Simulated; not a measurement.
## Ionisation potential and electron affinity of PtSe2/PtSe2 (1T bilayer)

Wanted: ionisation potential and electron affinity of PtSe2/PtSe2 (1T bilayer) from density functionals and G0W0.

Program: an electronic-structure code. Level of theory: density functionals and G0W0, plane waves, PAW, Coulomb interaction cut off across the vacuum. Results are calculated unless marked as measured.

Report form: the programs' logs are mostly left out.

**1. The structure**

The cell holds 6 atoms: 2 Pt and 4 Se. Cell: a = 3.710 Å, b = 3.710 Å, c = 39.600 Å, α = 90.0°, β = 90.0°, γ = 120.0°. It derives from Pt1Se2. Regions: layer 1 (PtSe2), 3 atoms (1 Pt and 2 Se); layer 2 (PtSe2), 3 atoms (1 Pt and 2 Se). Vacuum lies along c.

The structure was relaxed with PBE-D3(BJ). In the band run's own cell and settings the largest force is 0.10 eV/Å. The runs that relaxed it are not among those shown. Spin-orbit coupling is left out unless a step names it. The Coulomb interaction is cut off across the vacuum.

**2. PBE, 6×6×1 mesh**

Levels along a band path, at the cheap level, show where the edges lie and whether the meshes to come will hold them.

This step: DFT, PBE, plane waves, PAW; PAW set soft_1.

input.yaml reads:

```yaml
crystal:
  lattice:
    - [3.7096870707, 0.0, 0.0]
    - [-1.8548435354, 3.2126832433, 0.0]
    - [0.0, 0.0, 39.6]
  atoms:
    - { symbol: Pt, position: [0.0, 0.0, 0.4298689117] }
    - { symbol: Se, position: [0.3333333333, 0.6666666667, 0.4631409329] }
    - { symbol: Se, position: [0.6666666667, 0.3333333333, 0.3963767553] }
    - { symbol: Pt, position: [0.3333333333, 0.6666666667, 0.5701310883] }
    - { symbol: Se, position: [0.6666666667, 0.3333333333, 0.6036232447] }
    - { symbol: Se, position: [0.0, 0.0, 0.5368590671] }
  periodic: [true, true, false]
kpoints:
  mp_grid: { grid: [6, 6, 1] }
  band_path:
    path:
      - [0, 0, 0]
      - [0.5, 0, 0]
      - [0.3333333333333, 0.3333333333333, 0]
      - [0, 0, 0]
    npoints: 10
hamiltonian:
  xc: pbe
  pseudopotentials: { kind: paw, paw: { folder: soft_1 } }
scf:
  occupations: { method: fermi_dirac, width: 0.02 }
  n_extra_bands: 6
output:
  eigenvalues: true
  forces: true
  stress: true
  write_density: true
  write_potential: true
  elf: true
  volumetric_format: npy
```

Started as:

```bash
$ dft run input.yaml --threads 3 --pin off --max-ram 92160MiB --backend cuda --events-out ev --progress --plain --runs-dir out --devices 1 --max-vram 13GiB
```

Run time: 6 s. Hardware: 1 × NVIDIA H100 80GB HBM3 (shared by 6 runs) with 3 threads of AMD EPYC 7R13 (Zen 3), shared host; peak memory 1.1 GiB.

Numbers from this step:

| Property | Result |
| --- | --- |
| filled bands | 50 |
| gap | 0.6581 eV |
| valence top at | k = (0.067, 0.067, 0.000) |
| conduction bottom at | k = (0.250, 0.000, 0.000) |
| least direct gap | 1.103 eV |
| cell height | 39.6 Å |
| thickness between outer atoms | 8.207 Å |
| ionisation potential (top face) | 5.137 eV |
| electron affinity (top face) | 4.478 eV |

The gap is indirect, with the least direct gap 0.44 eV higher.

Table of planar mean of the electrostatic potential energy by height above the sheet's middle:

| height above the sheet's middle (Å) | planar mean of the electrostatic potential energy (eV) |
| --- | --- |
| -8.0 | -7.8e-4 |
| -7.5 | -0.00287 |
| -7.0 | -0.0112 |
| -6.5 | -0.0439 |
| -6.0 | -0.176 |
| -5.5 | -0.747 |
| -5.0 | -3.25 |
| -4.5 | -6.91 |
| -4.0 | -7.69 |
| -3.5 | -12.4 |
| -3.0 | -17.0 |
| -2.5 | -16.7 |
| -2.0 | -11.8 |
| -1.5 | -7.50 |
| -1.0 | -6.84 |
| -0.5 | -2.89 |
| 0.0 | -1.21 |
| 0.5 | -2.89 |
| 1.0 | -6.84 |
| 1.5 | -7.50 |
| 2.0 | -11.8 |
| 2.5 | -16.7 |
| 3.0 | -17.0 |
| 3.5 | -12.4 |
| 4.0 | -7.69 |
| 4.5 | -6.91 |
| 5.0 | -3.25 |
| 5.5 | -0.747 |
| 6.0 | -0.176 |
| 6.5 | -0.0439 |
| 7.0 | -0.0112 |
| 7.5 | -0.00287 |
| 8.0 | -7.8e-4 |

**3. HSE06, 6×6×1 mesh**

The screened hybrid is the usual rung above semilocal functionals: a quarter of exact exchange, cut off beyond a few ångström.

This step: DFT, HSE06, plane waves, PAW; PAW set soft_1.

input.yaml, as its differences from that of step 2:

```diff
@@ -17,12 +17,14 @@
     path:
-      - [0, 0, 0]
-      - [0.5, 0, 0]
-      - [0.3333333333333, 0.3333333333333, 0]
-      - [0, 0, 0]
-    npoints: 10
+      - [0.0, 0.0, 0.0]
+      - [0.5, 0.0, 0.0]
+      - [0.3333333333, 0.3333333333, 0.0]
+      - [0.0666666667, 0.0666666667, 0.0]
+      - [0.25, 0.0, 0.0]
+      - [0.2, 0.0, 0.0]
+    npoints: 1
 hamiltonian:
-  xc: pbe
+  xc: hse06
   pseudopotentials: { kind: paw, paw: { folder: soft_1 } }
 scf:
-  occupations: { method: fermi_dirac, width: 0.02 }
+  occupations: { method: fixed }
   n_extra_bands: 6
@@ -30,7 +32 @@
   eigenvalues: true
-  forces: true
-  stress: true
-  write_density: true
-  write_potential: true
-  elf: true
-  volumetric_format: npy
```

It took 51 s on 1 × NVIDIA H100 80GB HBM3 (shared by 6 runs) with 3 threads; peak memory 2 GiB; 86 s of CPU time.

Numbers from this step:

* gap: 1.189 eV
* valence top at: k = (0.067, 0.067, 0.000)
* conduction bottom at: k = (0.250, 0.000, 0.000)
* least direct gap: 1.678 eV
* cell height: 39.6 Å
* thickness between outer atoms: 8.207 Å
* ionisation potential (top face): 5.581 eV
* electron affinity (top face): 4.392 eV
* exact-exchange fraction: 0.25

The gap stands +0.53 eV against PBE.

**4. G0W0@PBE, 362 bands, 6×6×1 mesh**

G0W0 replaces the xc potential by the self-energy, built once from these orbitals. Only a window of levels is corrected, while the sums run over the empty bands that the input names. This step takes PAW set soft_1 files.

This step: G0W0 on PBE, plane waves, PAW; PAW set soft_1.

input.yaml, as its differences from that of step 3:

```diff
@@ -15,13 +15,4 @@
   mp_grid: { grid: [6, 6, 1] }
-  band_path:
-    path:
-      - [0.0, 0.0, 0.0]
-      - [0.5, 0.0, 0.0]
-      - [0.3333333333, 0.3333333333, 0.0]
-      - [0.0666666667, 0.0666666667, 0.0]
-      - [0.25, 0.0, 0.0]
-      - [0.2, 0.0, 0.0]
-    npoints: 1
 hamiltonian:
-  xc: hse06
+  xc: pbe
   pseudopotentials: { kind: paw, paw: { folder: soft_1 } }
@@ -29,4 +20,7 @@
   occupations: { method: fixed }
-  n_extra_bands: 6
-output:
-  eigenvalues: true
+gw:
+  n_empty_bands: 312
+  ecut_chi: 44
+  qp_bands: [v2, c2]
+  qp_kpoints: band_edges
+  screening: { model: contour_deformation }
```

The job ended after 30 s (1 × NVIDIA H100 80GB HBM3 (shared by 6 runs) with 3 threads; peak memory 1.7 GiB).

Numbers from this step:

```
bands summed                                 : 362
plane waves in the screening matrix          : 271
G0W0 gap on the mesh                         : 1.439 eV
k of the valence top                         : 0, 0.1667, 0
k of the conduction bottom                   : 0.3333, 0.3333, 0
starting gap on the mesh                     : 0.9522 eV
least direct G0W0 gap on the computed points : 1.650 eV
```

The gap on the mesh goes from 0.95 eV to 1.44 eV, a correction of +0.49 eV. Between the two edge states, bare exchange in place of the xc potential would open the gap by 4.79 eV, and correlation takes back 4.30 eV. The start differs from the 0.66 eV found before because this mesh misses an edge.

**5. G0W0@PBE, 816 bands, 6×6×1 mesh**

Bands and screening cutoff are moved together, since each hides the error of the other.

input.yaml, as its differences from that of step 4:

```diff
@@ -20,5 +20,6 @@
   occupations: { method: fixed }
+  convergence: { dr2_threshold: 1.0e-10 }
 gw:
-  n_empty_bands: 312
-  ecut_chi: 44
+  n_empty_bands: 766
+  ecut_chi: 80.0
   qp_bands: [v2, c2]
```

It took 53 s on 1 × NVIDIA H100 80GB HBM3 (shared by 6 runs) with 3 threads; peak memory 2.8 GiB; 81 s of CPU time.

Numbers from this step:

```yaml
bands_summed: 816
plane_waves_in_the_screening_matrix: 795
g0w0_gap_on_the_mesh: 1.517 eV
k_of_the_valence_top: 0, 0.1667, 0
k_of_the_conduction_bottom: 0.3333, 0.3333, 0
starting_gap_on_the_mesh: 0.9522 eV
least_direct_g0w0_gap_on_the_computed_points: 1.719 eV
```

Against the run with 6×6×1 mesh, 312 empty bands, screening to 44 eV, PAW set soft_1 files, the gap moves by +0.08 eV.

**6. Edges on one scale**

Energies in eV below the vacuum level of the top face. Times are wall times on 1 × NVIDIA H100 80GB HBM3 (shared by 6 runs) with 3 threads of AMD EPYC 7R13 (Zen 3), shared host, good to a factor of about two.

| level | mesh | ionisation potential | electron affinity | difference | time |
| --- | --- | --- | --- | --- | --- |
| PBE | 6×6×1 | 5.14 | 4.48 | 0.66 | 6 s |
| HSE06 | 6×6×1 | 5.58 | 4.39 | 1.19 | 51 s |
| G0W0@PBE, 362 bands | 6×6×1 | 5.15 | 3.71 | 1.44 | 30 s |
| G0W0@PBE, 816 bands | 6×6×1 | 5.46 | 3.94 | 1.52 | 53 s |

**7. What came out**

```json
{
 "PBE": "IP 5.14 eV, EA 4.48 eV",
 "HSE06": "IP 5.58 eV, EA 4.39 eV",
 "G0W0@PBE, 816 bands (short of the band limit)": "IP 5.46 eV, EA 3.94 eV",
 "estimated G0W0 limit": "IP 5.71 eV, EA 4.13 eV",
 "known limits": "not at the basis limit; coarse mesh for a sheet; no spin polarisation; d states lean on the start; no spin-orbit coupling"
}
```

**Reading.** From 362 to 816 bands the ionisation potential grows by +0.31 eV while the gap changes by +0.08 eV. A line in one over the bands estimates limits of 5.71 eV and 4.13 eV. The 6×6×1 mesh misses a band edge: over a band path and the mesh of a run apart the PBE gap is 0.66 eV, so the G0W0 gap over the zone may lie about 0.29 eV below its value on the mesh. Absolute G0W0 levels, the valence edge above all, usually converge more slowly with bands than the gap, and all values hold for this one mesh. The mesh in the plane is coarse for a sheet; gap and any exciton binding can still move on denser ones. The runs have no spin polarisation. For a closed low-spin shell that is the natural state; where a d or f shell is open it is a constraint, and the gap is then not the crystal's own. With d states at the gap, one-shot GW leans hard on its start. The many-body steps are scalar-relativistic: spin-orbit coupling is not in them.

[Paths, hosts, dates, memory and timing lines, banners, echoed tables and standing remarks are left out of the program output.]

[Logs are printed without paths, hosts, clocks, repeated set-up lines and the standing remarks that a program may print on its own settings, such as how far it seeks lower states.]

[Runs of the session that timed out or met a known fault of the program may be left out.]

[Cells called generated may have been cut or substituted from an entry of the Crystallography Open Database or the Materials Project.]

[Hosts, paths, dates, database ids (printed as entryN), source tags and the programs' standing remarks are cut or masked in the printed files.]
